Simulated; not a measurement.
## BiAs (model cell, started as wurtzite): relaxing the cell for a phonon run: bringing the structure to rest, k-mesh 9×9×6, smearing width 0.1 eV

DFT PBEsol, scalar-relativistic, plane waves, PAW.

The structure was built from a prototype and need not be the compound's stable phase.

Symmetry: P6_3mc, No. 186, hexagonal system. Conventional cell: a = 4.978 Å, b = 4.978 Å, c = 6.244 Å, α = 90.00°, β = 90.00°, γ = 120.00°. Nearest to Bi lie 4 As at 2.78 to 2.89 Å. Nearest to As lie 4 Bi at 2.78 to 2.89 Å. Farther neighbours are not listed.

Step by step:

```
step  energy less that of the first step (eV)  largest force component (eV/Å)  pressure (GPa)  volume (Å³)
   1                                   0.0000                          0.0386           -0.02       133.99
   2                                  -0.0003                          0.0112            0.03       134.11
   3                                  -0.0004                          0.0002            0.00       134.23
  4*                                  -0.0004                          0.0002            0.00       134.23
```

Relaxation steps marked * repeat the geometry before them on a plane-wave basis chosen anew for their cell, so energy and pressure can jump there.

The run keeps the 12 symmetry operations that it works with, so distortions that break them were not tested.

```csv
"conventional cell, symmetrised",before,after,change
a (Å),4.978,4.979,+0.0 %
b (Å),4.978,4.979,+0.0 %
c (Å),6.244,6.253,+0.1 %
volume (Å³/atom),33.50,33.56,+0.2 %
```

The relaxed structure:

```cif
data_structure
_symmetry_space_group_name_H-M 'P 1'
_symmetry_Int_Tables_number 1
_cell_length_a 4.9787
_cell_length_b 4.9787
_cell_length_c 6.2529
_cell_angle_alpha 90.000
_cell_angle_beta 90.000
_cell_angle_gamma 120.000
_cell_volume 134.23
loop_
_atom_site_label
_atom_site_type_symbol
_atom_site_fract_x
_atom_site_fract_y
_atom_site_fract_z
_atom_site_occupancy
Bi1 Bi 0.33333 0.66667 0.96556 1
Bi2 Bi 0.66667 0.33333 0.46556 1
As3 As 0.33333 0.66667 0.40944 1
As4 As 0.66667 0.33333 0.90944 1
```

Numbers from this step:

```yaml
pressure: 0.001778 GPa
volume_per_atom: 33.56 Å³
gap_on_the_k_mesh: 0.01643 eV
direct_gap_on_mesh: 0.7055 eV
```

ELF in the ac plane at fractional y = 0.333, with atoms of Bi and As within 0.2 Å of it. It is the smooth field of the valence electrons, not physical close to the nuclei.

Values, 17 rows by 14 columns, each cell a mean:
```
0.32 0.33 0.37 0.34 0.32 0.46 0.64 0.65 0.43 0.26 0.37 0.62 0.66 0.51
0.31 0.31 0.35 0.32 0.30 0.46 0.63 0.61 0.34 0.25 0.28 0.57 0.65 0.51
0.24 0.23 0.26 0.24 0.24 0.39 0.58 0.62 0.50 0.36 0.46 0.61 0.60 0.44
0.15 0.13 0.13 0.13 0.14 0.26 0.48 0.60 0.64 0.63 0.64 0.62 0.52 0.31
0.08 0.06 0.05 0.06 0.07 0.16 0.33 0.50 0.61 0.64 0.62 0.54 0.37 0.19
0.07 0.06 0.05 0.06 0.07 0.13 0.26 0.37 0.43 0.44 0.43 0.39 0.29 0.16
0.13 0.14 0.15 0.14 0.13 0.20 0.30 0.37 0.39 0.39 0.39 0.38 0.32 0.22
0.24 0.29 0.34 0.31 0.25 0.29 0.37 0.42 0.31 0.20 0.28 0.41 0.39 0.30
0.32 0.42 0.48 0.44 0.35 0.35 0.40 0.39 0.15 0.20 0.13 0.35 0.42 0.35
0.36 0.46 0.52 0.48 0.38 0.36 0.41 0.41 0.19 0.12 0.15 0.37 0.42 0.36
0.32 0.42 0.48 0.44 0.35 0.32 0.39 0.44 0.41 0.32 0.38 0.45 0.40 0.33
0.23 0.32 0.37 0.34 0.26 0.23 0.32 0.42 0.47 0.48 0.47 0.43 0.34 0.23
0.14 0.20 0.24 0.22 0.15 0.12 0.16 0.26 0.34 0.38 0.36 0.29 0.18 0.12
0.09 0.13 0.16 0.14 0.10 0.07 0.08 0.13 0.18 0.21 0.19 0.14 0.09 0.07
0.11 0.15 0.17 0.16 0.12 0.11 0.17 0.29 0.39 0.43 0.40 0.31 0.19 0.12
0.19 0.23 0.26 0.24 0.20 0.24 0.42 0.59 0.66 0.67 0.66 0.61 0.46 0.26
0.27 0.30 0.34 0.32 0.28 0.38 0.59 0.68 0.66 0.60 0.64 0.68 0.63 0.42
```
Columns run along a (5.0 Å), rows up along c (6.3 Å). Atoms in or near the plane, at fractional coordinates: Bi at (0.67, 0.47), As at (0.67, 0.91).

Valence density in the ac plane at fractional y = 0.333, with atoms of Bi and As within 0.2 Å of it. It is the smooth field of the valence electrons, not physical close to the nuclei.

Ten steps, logarithmic in the rise over the least value, from '0' (0 e/Å³) to '9' (26 e/Å³), each cell a mean:
```
00000113797421
00000014898521
00000013576310
00000001233210
00000001121100
00000001121100
00000012343210
00000013565420
00000124676521
00000124676521
00000013455310
00000001232100
00000000111000
00000000000000
00000000000000
00000001121100
00000012354210
```
Columns run along a (5.0 Å), rows up along c (6.3 Å). Atoms in or near the plane, at fractional coordinates: Bi at (0.67, 0.47), As at (0.67, 0.91).

Electrostatic potential energy in the ac plane at fractional y = 0.333, with atoms of Bi and As within 0.2 Å of it. With pseudopotentials it is smooth inside the atoms' cores, unlike the true potential.

Ten even steps from '0' (-69 eV) to '9' (11 eV), each cell a mean:
```
99999987899789
99999987999789
99999997898789
99999998777899
99999999989999
99999999888999
99999998656899
99999986201589
99999984000279
99999984000379
99999987313689
99999998777899
99999999999999
99999999999999
99999999999999
99999999888999
99999998777899
```
Columns run along a (5.0 Å; values clipped at the 3rd and 97th percentile), rows up along c (6.3 Å). Atoms in or near the plane, at fractional coordinates: Bi at (0.67, 0.47), As at (0.67, 0.91).

What was run to get this?

The system, level and task follow from the heading and the kind of results. Meshes, cutoffs and thresholds can't be read from the results; these are the ones that the run used.

Input file input.yaml:

```yaml
crystal:
  lattice:
    - [4.9778707423, 0.0, 0.0]
    - [-2.4889353712, 4.3109625196, 0.0]
    - [0.0, 0.0, 6.2437987764]
  atoms:
    - { symbol: Bi, position: [0.3333333333, 0.6666666667, -0.0355134061] }
    - { symbol: Bi, position: [0.6666666667, 0.3333333333, 0.4644865939] }
    - { symbol: As, position: [0.3333333333, 0.6666666667, 0.4105134061] }
    - { symbol: As, position: [0.6666666667, 0.3333333333, 0.9105134061] }
kpoints:
  mp_grid: { grid: [9, 9, 6] }
hamiltonian:
  xc: pbesol
scf:
  occupations: { method: gaussian, width: 0.1 }
output:
  forces: true
  stress: true
  eigenvalues: true
  write_density: true
  write_potential: true
  elf: true
  volumetric_format: npy
relax:
  adjacent_minimum: "off"
  f_tol: 0.005
  max_steps: 80
  cell: { stress_tol: 0.05 }
```

Run with:

```sh
> dft run input.yaml --threads 4 --pin off --max-ram 7168MiB --backend cpu --events-out ev --progress --plain --runs-dir out
```

Measured cost of this study's runs, whether or not they are used above (PBEsol, BiAs, 4 atoms, cutoff 420 eV), all on 4 threads of Arm Neoverse V2, shared host:

| run | k-mesh | wall time |
| --- | --- | --- |
| SCF | 6×6×4 | 2.4 s |
| cell relaxation | 9×9×4 | 53 s |
| cell relaxation | 9×9×6 | 25 s |
| cell relaxation | 10×10×6 | 33 s |

[Logs are printed without paths, hosts, clocks, repeated set-up lines and the standing remarks that a program may print on its own settings, such as how far it seeks lower states.]

[Hosts, paths, dates, database ids (printed as entryN), source tags and the programs' standing remarks are cut or masked in the printed files.]
